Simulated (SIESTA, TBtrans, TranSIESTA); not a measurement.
**Transport through 2 layers of NaCl(001) between Na(100) leads**

Aim: the current through 2 layers of NaCl(001) between Na(100) leads as the bias grows, with the potential solved under bias. The current runs along the third cell vector; the first and last atoms are layers of the leads.

Method: PBEsol, numerical atomic orbitals (DZP), PseudoDojo norm-conserving files converted to PSML; Green functions with half-infinite leads, in the first sound run; inputs show where later runs differ, in SIESTA 5.4.2, TranSIESTA 5.4.2 and TBtrans 5.4.2.

## Step 1: Starting point

The cell holds 16 atoms: 14 Na and 2 Cl. Cell: a = 4.200 Å, b = 4.200 Å, c = 31.450 Å, α = 90.0°, β = 90.0°, γ = 90.0°. Regions: left electrode layer, 4 atoms (4 Na); scattering region, 8 atoms (6 Na and 2 Cl); right electrode layer, 4 atoms (4 Na). The structure's axis is c.

As a file:

```cif
data_structure
_symmetry_space_group_name_H-M 'P 1'
_symmetry_Int_Tables_number 1
_cell_length_a 4.2000
_cell_length_b 4.2000
_cell_length_c 31.4500
_cell_angle_alpha 90.000
_cell_angle_beta 90.000
_cell_angle_gamma 90.000
_cell_volume 554.78
loop_
_atom_site_label
_atom_site_type_symbol
_atom_site_fract_x
_atom_site_fract_y
_atom_site_fract_z
_atom_site_occupancy
Na1 Na 0.00000 0.00000 0.03339 1
Na2 Na 0.50000 0.50000 0.10016 1
Na3 Na 0.00000 0.00000 0.16693 1
Na4 Na 0.50000 0.50000 0.23370 1
Na5 Na 0.00000 0.00000 0.30048 1
Na6 Na 0.50000 0.50000 0.36725 1
Cl7 Cl 0.50000 0.50000 0.45628 1
Na8 Na 0.00000 0.00000 0.45628 1
Cl9 Cl 0.00000 0.00000 0.54372 1
Na10 Na 0.50000 0.50000 0.54372 1
Na11 Na 0.00000 0.00000 0.63275 1
Na12 Na 0.50000 0.50000 0.69952 1
Na13 Na 0.00000 0.00000 0.76630 1
Na14 Na 0.50000 0.50000 0.83307 1
Na15 Na 0.00000 0.00000 0.89984 1
Na16 Na 0.50000 0.50000 0.96661 1
```

## Step 2: The electrode

First the electrode alone: a periodic run of one principal layer, saved for the self-energies. Its Fermi level is the reference for all that follows.

File ELEC.fdf:

```
SystemLabel ELEC
NumberOfAtoms 4
NumberOfSpecies 2
%block ChemicalSpeciesLabel
  1 11 Na
  2 17 Cl
%endblock ChemicalSpeciesLabel
LatticeConstant 1.0 Ang
%block LatticeVectors
  4.200000 0.000000 0.000000
  0.000000 4.200000 0.000000
  0.000000 0.000000 8.400000
%endblock LatticeVectors
AtomicCoordinatesFormat Ang
%block AtomicCoordinatesAndAtomicSpecies
  0.000000 0.000000 1.050000 1
  2.100000 2.100000 3.150000 1
  0.000000 0.000000 5.250000 1
  2.100000 2.100000 7.350000 1
%endblock AtomicCoordinatesAndAtomicSpecies
XC.Functional GGA
XC.Authors PBEsol
PAO.BasisSize DZP
PAO.EnergyShift 0.01 Ry
PAO.SplitNorm 0.15
Mesh.Cutoff 300 Ry
ElectronicTemperature 300 K
Spin non-polarized
MaxSCFIterations 200
SCF.MustConverge true
SCF.DM.Tolerance 0.0001
SCF.H.Tolerance 0.001 eV
SCF.Mixer.Method Pulay
SCF.Mixer.Weight 0.05
SCF.Mixer.History 10
WriteMullikenPop 1
%block kgrid.MonkhorstPack
  6 0 0 0.0
  0 6 0 0.0
  0 0 12 0.0
%endblock kgrid.MonkhorstPack
Diag.ParallelOverK true
TS.HS.Save true
TS.DE.Save true
```

On the command line:

```sh
$ OMP_NUM_THREADS=1 mpirun -n 4 siesta ELEC.fdf > main.lead.out
```

The program printed:

```text
[set-up: chosen lines alone; mixer, timer, moment and ruler lines and repeats of a warning are left out throughout]
                           *  WELCOME TO SIESTA  *
reinit: Reading from file ELEC.fdf
reinit: System Label: ELEC
Semicore shell(s) with  8 electrons included in the valence for Na
%block PAO.Basis                 # Define Basis set
# WARNING: This information might be incomplete!
Na                    4                    # Species label, number of l-shells
 n=2   0   1                         # n, l, Nzeta
   2.609
   1.000
 n=3   0   2                         # n, l, Nzeta
   8.826      6.675
   1.000      1.000
 n=2   1   1                         # n, l, Nzeta
   3.003
   1.000
 n=3   1   1                         # n, l, Nzeta
   8.826
   1.000
Cl                    2                    # Species label, number of l-shells
 n=3   0   2                         # n, l, Nzeta
   4.114      2.822
   1.000      1.000
 n=3   1   2 P   1                   # n, l, Nzeta, Polarization, NzetaPol
   5.037      3.480
   1.000      1.000
%endblock PAO.Basis
siesta: System type = bulk
initatomlists: Number of atoms, orbitals, and projectors:      4    36    32
redata: Spin configuration                          = none
redata: Mesh Cutoff                                 =   300.0000 Ry
redata: Max. number of SCF Iter                     =      200
Total number of electrons:    36.000000
siesta: k-grid: Number of k-points = 240
Attempting to read DM from file... Failed...
InitMesh: MESH = 48 x 48 x 90 = 207360
InitMesh: Mesh cutoff (required, used) =   300.000   317.270 Ry
[...]
iscf     Eharris(eV)        E_KS(eV)     FreeEng(eV)     dDmax    Ef(eV) dHmax(eV)
   scf:    1    -4964.289667    -4963.969964    -4963.973878  0.545837 -3.230931  2.190435
   scf:    2    -4963.987441    -4963.978723    -4963.982636  0.003150 -3.236259  2.060688
   scf:    3    -4964.098972    -4964.043518    -4964.047402  0.047689 -3.319275  0.019263
   scf:    4    -4964.040529    -4964.042132    -4964.046011  0.007530 -3.334591  0.313687
   scf:    5    -4964.044719    -4964.043523    -4964.047406  0.006971 -3.322439  0.001289
mix: Pulay -- inversion failed, > SVD [rank/size] 2 / 4
   scf:    6    -4964.043523    -4964.043523    -4964.047406  0.000029 -3.322388  0.000011
SCF Convergence by DM+H criterion
max |DM_out - DM_in|         :     0.0000287588
max |H_out - H_in|      (eV) :     0.0000111762
SCF cycle converged after 6 iterations
[...]
siesta: E_KS(eV) =            -4964.0435
[...]
Max    0.039773    constrained
[...]
siesta: Final energy (eV):
siesta:  Band Struct. =   -1139.847991
siesta:       Kinetic =    3024.494053
siesta:       Hartree =    2209.282395
siesta:         Edftu =       0.000000
siesta:       Eso     =       0.000000
siesta:    Ext. field =       0.000000
siesta:         Exch. =    -688.836740
siesta:         Corr. =     -44.358060
siesta:     Bulk bias =       0.000000
siesta:   Exch.-corr. =    -733.194800
siesta:  Ion-electron =   -7625.615946
siesta:       Ion-ion =   -1839.009224
siesta:       Ekinion =       0.000000
siesta: D3 dispersion =       0.000000
siesta:         Total =   -4964.043523
siesta:         Fermi =      -3.322388
[...]
WARNING: BASIS_ENTHALPY and BASIS_HARRIS_ENTHALPY files are deprecated. They will be removed in future releases.
[...]
Mulliken Atomic Populations:
Atom #   charge [q] valence [e]  Species
     1    -0.000000    9.000000  Na
     2     0.000000    9.000000  Na
     3    -0.000000    9.000000  Na
     4     0.000000    9.000000  Na
--------------------
 Total     0.000000
[...]
Job completed
Job completed
```

The job ended after 3.7 s (4 MPI ranks of Arm Neoverse V1, shared host; peak memory 0.72 GiB).

Numbers from this step:

```
free energy                                    : -4964.0474 eV
Fermi energy                                   : -3.322 eV
orbitals                                       : 36
largest coupling past the next principal layer : 0 eV
```

SIESTA lists orbital radii in bohr. The longest on the lead's atoms, 8.83 bohr, is 4.67 Å, so two such orbitals overlap up to 9.34 Å; the nearest atoms of layers two apart are 10.91 Å apart. The projectors of the pseudopotentials let the Hamiltonian reach a little farther than the overlap.

A principal layer may touch only the next one. The stored Hamiltonian has no element past the next layer.

## Step 3: Self-consistent junction, 0 V

This step: PBEsol, numerical atomic orbitals (DZP), PseudoDojo norm-conserving files converted to PSML; open system by non-equilibrium Green functions (TranSIESTA 5.4.2).

The scattering region is made self-consistent with the leads attached; the density comes from a contour in the complex plane, and the charge is free to flow in or out.

File DEV.fdf:

```
SystemLabel DEV
NumberOfAtoms 16
NumberOfSpecies 2
%block ChemicalSpeciesLabel
  1 11 Na
  2 17 Cl
%endblock ChemicalSpeciesLabel
LatticeConstant 1.0 Ang
%block LatticeVectors
  4.200000 0.000000 0.000000
  0.000000 4.200000 0.000000
  0.000000 0.000000 31.450000
%endblock LatticeVectors
AtomicCoordinatesFormat Ang
%block AtomicCoordinatesAndAtomicSpecies
  0.000000 0.000000 1.050000 1
  2.100000 2.100000 3.150000 1
  0.000000 0.000000 5.250000 1
  2.100000 2.100000 7.350000 1
  0.000000 0.000000 9.450000 1
  2.100000 2.100000 11.550000 1
  2.100000 2.100000 14.350000 2
  0.000000 0.000000 14.350000 1
  0.000000 0.000000 17.100000 2
  2.100000 2.100000 17.100000 1
  0.000000 0.000000 19.900000 1
  2.100000 2.100000 22.000000 1
  0.000000 0.000000 24.100000 1
  2.100000 2.100000 26.200000 1
  0.000000 0.000000 28.300000 1
  2.100000 2.100000 30.400000 1
%endblock AtomicCoordinatesAndAtomicSpecies
XC.Functional GGA
XC.Authors PBEsol
PAO.BasisSize DZP
PAO.EnergyShift 0.01 Ry
PAO.SplitNorm 0.15
Mesh.Cutoff 300 Ry
ElectronicTemperature 300 K
Spin non-polarized
MaxSCFIterations 200
SCF.MustConverge true
SCF.DM.Tolerance 0.002
SCF.H.Tolerance 0.03 eV
TS.SCF.DM.Tolerance 0.0001
TS.SCF.H.Tolerance 2.205e-04 Ry
SCF.Mixer.Method Pulay
SCF.Mixer.Weight 0.05
SCF.Mixer.History 10
WriteMullikenPop 1
%block kgrid.MonkhorstPack
  6 0 0 0.0
  0 6 0 0.0
  0 0 2 0.0
%endblock kgrid.MonkhorstPack
%block TS.Elecs
  Left
  Right
%endblock TS.Elecs
%block TS.Elec.Left
  HS ELEC.TSHS
  DM-init bulk
  chemical-potential Left
  semi-inf-direction -A3
  electrode-position 1
  bulk true
  Eta 0.0001 eV
  Out-of-core true
  tbt.Out-of-core false
%endblock TS.Elec.Left
%block TS.Elec.Right
  HS ELEC.TSHS
  DM-init bulk
  chemical-potential Right
  semi-inf-direction +A3
  electrode-position end -1
  bulk true
  Eta 0.0001 eV
  Out-of-core true
  tbt.Out-of-core false
%endblock TS.Elec.Right
%block TS.ChemPots
  Left
  Right
%endblock TS.ChemPots
%block TS.ChemPot.Left
  mu V/2
  contour.eq
    begin
      C-Left
      T-Left
    end
%endblock TS.ChemPot.Left
%block TS.Contour.C-Left
  part circle
  from -80.0 eV + V/2 to -10 kT + V/2
  points 40
  method g-legendre
%endblock TS.Contour.C-Left
%block TS.Contour.T-Left
  part tail
  from prev to inf
  points 10
  method g-fermi
%endblock TS.Contour.T-Left
%block TS.ChemPot.Right
  mu -V/2
  contour.eq
    begin
      C-Right
      T-Right
    end
%endblock TS.ChemPot.Right
%block TS.Contour.C-Right
  part circle
  from -80.0 eV - V/2 to -10 kT - V/2
  points 40
  method g-legendre
%endblock TS.Contour.C-Right
%block TS.Contour.T-Right
  part tail
  from prev to inf
  points 10
  method g-fermi
%endblock TS.Contour.T-Right
TS.Elecs.Neglect.Principal true
TS.Contours.Eq.Pole 2.5 eV
%block TS.Contours.nEq
  neq
%endblock TS.Contours.nEq
%block TS.Contour.nEq.neq
  part line
  from -|V|/2 - 5 kT to |V|/2 + 5 kT
  delta 0.02 eV
  method mid-rule
%endblock TS.Contour.nEq.neq
Diag.ParallelOverK true
SaveElectrostaticPotential true
DM.UseSaveDM true
SolutionMethod transiesta
TS.Voltage 0 eV
TS.SCF.dQ.Converge false
TS.Contours.nEq.Eta 0.005 eV
```

On the command line:

```sh
$ OMP_NUM_THREADS=1 mpirun -n 4 siesta DEV.fdf > main.scf0.out
```

The program printed:

```text
[set-up: chosen lines alone; mixer, timer, moment and ruler lines and repeats of a warning are left out throughout]
                           *  WELCOME TO SIESTA  *
reinit: Reading from file DEV.fdf
reinit: System Label: DEV
Semicore shell(s) with  8 electrons included in the valence for Na
# WARNING: This information might be incomplete!
siesta: System type = bulk
initatomlists: Number of atoms, orbitals, and projectors:     16   152   148
redata: Spin configuration                          = none
redata: Mesh Cutoff                                 =   300.0000 Ry
redata: Max. number of SCF Iter                     =      200
Total number of electrons:   140.000000
siesta: k-grid: Number of k-points = 46
Electrode: Left has very few k-points in the semi-infinite direction, at least 20 is recommended.
ts: Voltage                                         =    0.0000 Volts
ts: Electronic temperature                          =  300.000000 K
ts: Solution method                                 =    BTD
ts:           >> Electrodes <<
ts: >> Left
ts:   Semi-infinite direction for electrode         = negative wrt. E3
ts:   Chemical shift                                =    0.000000 eV
ts:   Electronic temperature                        =  300.000000 K
ts:   Bulk H, S in electrode region                 =    T
ts: >> Right
ts:   Semi-infinite direction for electrode         = positive wrt. E3
ts:   Chemical shift                                =    0.000000 eV
ts:   Electronic temperature                        =  300.000000 K
ts:   Bulk H, S in electrode region                 =    T
ts:            >> Residual contour <<
ts:    Number of poles                              =   16
ts:          >> Equilibrium contour <<
 Left principal cell is perfect!
 Right principal cell is perfect!
Attempting to read DM, EDM from TSDE file... Failed...
Attempting to read DM from file... Failed...
transiesta: Initialization run using siesta
InitMesh: MESH = 48 x 48 x 360 = 829440
InitMesh: Mesh cutoff (required, used) =   300.000   360.982 Ry
[...]
iscf     Eharris(eV)        E_KS(eV)     FreeEng(eV)     dDmax    Ef(eV) dHmax(eV)
   scf:    1   -18274.835402   -18269.106772   -18269.119961  0.553370 -3.207700 13.909079
   scf:    2   -18264.769002   -18268.952777   -18268.969938  0.062121 -3.433709 11.821620
   scf:    3   -18270.082131   -18270.166234   -18270.179629  0.032483 -3.273482  3.814499
   scf:    4   -18270.284096   -18270.230461   -18270.243360  0.008168 -3.265907  2.949409
   scf:    5   -18270.232727   -18270.312524   -18270.326731  0.049950 -3.301879  3.630396
   scf:    6   -18268.547247   -18269.954064   -18269.969252  0.026715 -3.413416  7.730955
   scf:    7   -18270.493386   -18270.444087   -18270.458275  0.024351 -3.334798  0.267706
   scf:    8   -18270.137336   -18270.330984   -18270.346780  0.018779 -3.353143  2.671489
   scf:    9   -18270.455983   -18270.447181   -18270.460959  0.019472 -3.354745  0.235297
   scf:   10   -18270.445044   -18270.447619   -18270.461123  0.002593 -3.347407  0.193892
   scf:   11   -18270.446274   -18270.446999   -18270.460449  0.000524 -3.345847  0.263430
   scf:   12   -18270.447326   -18270.448093   -18270.461699  0.001711 -3.350004  0.111586
   scf:   13   -18270.448163   -18270.448210   -18270.461855  0.000448 -3.350018  0.013055
SCF Convergence by DM+H criterion
max |DM_out - DM_in|         :     0.0004482964
max |H_out - H_in|      (eV) :     0.0130547647
SCF cycle converged after 13 iterations
[...]
*  WELCOME TO TRANSIESTA  *
[...]
transiesta: Initializing bulk DM in electrodes.
[...]
transiesta: Charge distribution, target =    140.00000
Total charge                  [Q]  :    139.97903
Device                        [D]  :     67.80947
Left                          [E1] :    35.78851
Left                 / device [C1] :     0.19053
Right                         [E2] :    35.78851
Right                / device [C2] :     0.19053
Other                         [O]  :      0.21149
Excess charge                [dQ]  : -2.09693E-02
ts-q:         D        E1        C1        E2        C2         dQ
ts-q:    67.749    35.789     0.207    35.789     0.207 -0.475E-01
[...]
iscf     Eharris(eV)        E_KS(eV)     FreeEng(eV)     dDmax    Ef(eV) dHmax(eV)
ts-scf:    1   -21094.533261   -21094.160618   -21094.160618  0.012778 -3.350018  0.805700
ts-q:    67.964    35.789     0.342    35.789     0.342  0.437E+00
ts-scf:    2   -21099.237683   -21097.246370   -21097.246370  0.082059 -3.350018  3.475808
ts-q:    67.782    35.789     0.152    35.789     0.152 -0.126E+00
ts-scf:    3   -21087.962436   -21093.034482   -21093.034482  0.091575 -3.350018  0.957998
ts-q:    67.812    35.789     0.219    35.789     0.220  0.386E-01
ts-scf:    4   -21095.613363   -21094.347466   -21094.347466  0.020370 -3.350018  0.345532
ts-q:    67.804    35.789     0.209    35.789     0.193 -0.606E-02
ts-scf:    5   -21093.450476   -21093.906972   -21093.906972  0.007582 -3.350018  0.463533
ts-q:    67.788    35.789     0.145    35.789     0.145 -0.134E+00
ts-scf:    6   -21091.223903   -21092.623305   -21092.623305  0.014723 -3.350018  1.080829
ts-q:    67.941    35.789     0.307    35.789     0.307  0.344E+00
ts-scf:    7   -21098.322560   -21095.932682   -21095.932682  0.077796 -3.350018  2.628137
ts-q:    67.860    35.789     0.219    35.789     0.218  0.861E-01
ts-scf:    8   -21091.978749   -21093.991788   -21093.991788  0.047183 -3.350018  0.674307
ts-q:    67.843    35.789     0.215    35.789     0.215  0.616E-01
ts-scf:    9   -21094.025881   -21094.008644   -21094.008644  0.005351 -3.350018  0.438915
ts-q:    67.835    35.789     0.219    35.789     0.219  0.617E-01
ts-scf:   10   -21094.266308   -21094.137524   -21094.137524  0.001658 -3.350018  0.449028
ts-q:    67.824    35.789     0.199    35.789     0.199  0.117E-01
ts-scf:   11   -21093.277399   -21093.713177   -21093.713177  0.006723 -3.350018  0.051047
ts-q:    67.825    35.789     0.203    35.789     0.203  0.198E-01
ts-scf:   12   -21093.872485   -21093.792446   -21093.792446  0.001030 -3.350018  0.117691
ts-q:    67.824    35.789     0.197    35.789     0.197  0.526E-02
ts-scf:   13   -21093.491194   -21093.643159   -21093.643159  0.001788 -3.350018  0.006589
ts-q:    67.824    35.789     0.199    35.789     0.199  0.110E-01
ts-scf:   14   -21093.753634   -21093.698033   -21093.698033  0.000689 -3.350018  0.044438
ts-q:    67.824    35.789     0.199    35.789     0.199  0.970E-02
ts-scf:   15   -21093.676134   -21093.687178   -21093.687178  0.000175 -3.350018  0.034091
ts-q:    67.823    35.789     0.197    35.789     0.197  0.479E-02
ts-scf:   16   -21093.611320   -21093.649663   -21093.649663  0.000665 -3.350018  0.004663
ts-q:    67.823    35.789     0.197    35.789     0.197  0.549E-02
ts-scf:   17   -21093.659384   -21093.654469   -21093.654469  0.000099 -3.350018  0.001033
SCF Convergence by DM+H criterion
max |DM_out - DM_in|         :     0.0000988781
max |H_out - H_in|      (eV) :     0.0010325423
     Q(TS) - Q(dev)          :     0.0054921117
SCF cycle converged after 17 iterations
[...]
siesta: E_KS(eV) =           -18270.5726
[...]
Max    0.074562    constrained
[...]
Max    0.074562    constrained
[...]
transiesta: Charge distribution, target =    140.00000
Total charge                  [Q]  :    140.00549
Device                        [D]  :     67.82276
Left                          [E1] :    35.78851
Left                 / device [C1] :     0.19711
Right                         [E2] :    35.78851
Right                / device [C2] :     0.19711
Other                         [O]  :      0.21149
Excess charge                [dQ]  :  5.49211E-03
[...]
siesta: Final energy (eV):
siesta:  Band Struct. =   -4183.966368
siesta:       Kinetic =   10889.542664
siesta:       Hartree =    8212.458562
siesta:         Edftu =       0.000000
siesta:       Eso     =       0.000000
siesta:    Ext. field =       0.000000
siesta:         Exch. =   -2634.535878
siesta:         Corr. =    -175.549061
siesta:     Bulk bias =       0.000000
siesta:   Exch.-corr. =   -2810.084940
siesta:  Ion-electron =  -27931.364741
siesta:       Ion-ion =   -6631.124117
siesta:       Ekinion =       0.000000
siesta: D3 dispersion =       0.000000
siesta:         Total =  -18270.572571
ts:         E-dN  =       0.000000
ts:     Band Stru =   -1897.465705
ts:       Kinetic =    4840.524511
ts:      Ion-elec =  -24705.428486
ts:         Total =  -21093.654469
siesta:         Fermi =      -3.350018
siesta: Atomic forces (eV/Ang):
siesta:      1   -0.000000   -0.000000   -0.008774
siesta:      2   -0.000000   -0.000000   -0.033969
siesta:      3    0.000000    0.000000   -0.039106
siesta:      4   -0.000000   -0.000000   -0.038393
siesta:      5    0.000000    0.000000    0.010983
siesta:      6    0.000000    0.000002    0.002282
siesta:      7   -0.000000   -0.000006    0.011035
siesta:      8    0.000000    0.000004   -0.074546
siesta:      9   -0.000000   -0.000006   -0.011049
siesta:     10    0.000000    0.000004    0.074562
siesta:     11    0.000000    0.000002   -0.002293
siesta:     12    0.000000    0.000000   -0.010978
siesta:     13   -0.000000   -0.000000    0.038392
siesta:     14    0.000000    0.000000    0.039105
siesta:     15   -0.000000   -0.000000    0.033972
siesta:     16   -0.000000   -0.000000    0.008778
siesta: ----------------------------------------
siesta:    Tot   -0.000000    0.000000   -0.000000
[...]
WARNING: BASIS_ENTHALPY and BASIS_HARRIS_ENTHALPY files are deprecated. They will be removed in future releases.
[...]
Mulliken Atomic Populations:
Atom #   charge [q] valence [e]  Species
     1     0.000000    9.000000  Na
     2    -0.000058    9.000058  Na
     3    -0.005101    9.005101  Na
     4     0.012348    8.987652  Na
     5     0.005685    8.994315  Na
     6    -0.041033    9.041033  Na
     7    -0.020510    7.020510  Cl
     8     0.045925    8.954075  Na
     9    -0.020510    7.020510  Cl
    10     0.045924    8.954076  Na
    11    -0.041035    9.041035  Na
    12     0.005684    8.994316  Na
    13     0.012348    8.987652  Na
    14    -0.005102    9.005102  Na
    15    -0.000058    9.000058  Na
    16     0.000000    9.000000  Na
--------------------
 Total    -0.005492
[...]
Job completed
Job completed
```

The job ended after 39 s (4 MPI ranks; peak memory 0.97 GiB).

Numbers from this step:

* orbitals: 152
* excess charge of the open region: 0.00549 e

The open region is not held to a fixed charge; it ends 0.0055 electron over neutrality, which is small.

(Part 1 of 2 ends here.)

[Logs are printed without paths, hosts, clocks, repeated set-up lines and the standing remarks that a program may print on its own settings, such as how far it seeks lower states.]

[Hosts, paths, dates, database ids (printed as entryN), source tags and the programs' standing remarks are cut or masked in the printed files.]

[The hand estimate by Mott's formula is printed only where it lies within 25 % of the full integral.]
